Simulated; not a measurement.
# Calculated records

```xyz
4
Lattice="1.390 -5.626 0.000 1.390 5.626 0.000 0.000 0.000 4.651" Properties=species:S:1:pos:R:3 pbc="T T T" subject="InW: relaxing a made-up structure" method="DFT, r2SCAN, plane-wave PAW, files of the set soft_1, scalar-relativistic, no spin, cell and ions relaxed at zero pressure; PAW set soft_1 (and 1 further level or step)" program="unnamed code" settings_of_one_run="cutoff 500 eV, 7×7×7 k-mesh, Fermi-Dirac occupations, smearing width 0.05 eV, PAW set soft 1" cost="2 runs, 2.1 min in all on 4 threads of Arm Neoverse V2, shared host (the runs of this entry)" notes="Bands cross the Fermi level, so it is a metal or semimetal at this level. Spin-orbit coupling is left out, which can matter for elements this heavy. The runs have no spin, and magnetism wasn’t tested." space_group_relaxed="Cmcm" conventional_cell="a = 2.780, b = 11.252, c = 4.651 Å; α = 90.0°, β = 90.0°, γ = 90.0°" volume_per_atom="18.18 Å³ (guess 22.23)"
W     1.390    3.524    1.163
W     1.390   -3.524    3.488
In    1.390    0.770    1.163
In    1.390   -0.770    3.488
```

[Logs are printed without paths, hosts, clocks, repeated set-up lines and the standing remarks that a program may print on its own settings, such as how far it seeks lower states.]

[Hosts, paths, dates, database ids (printed as entryN), source tags and the programs' standing remarks are cut or masked in the printed files.]
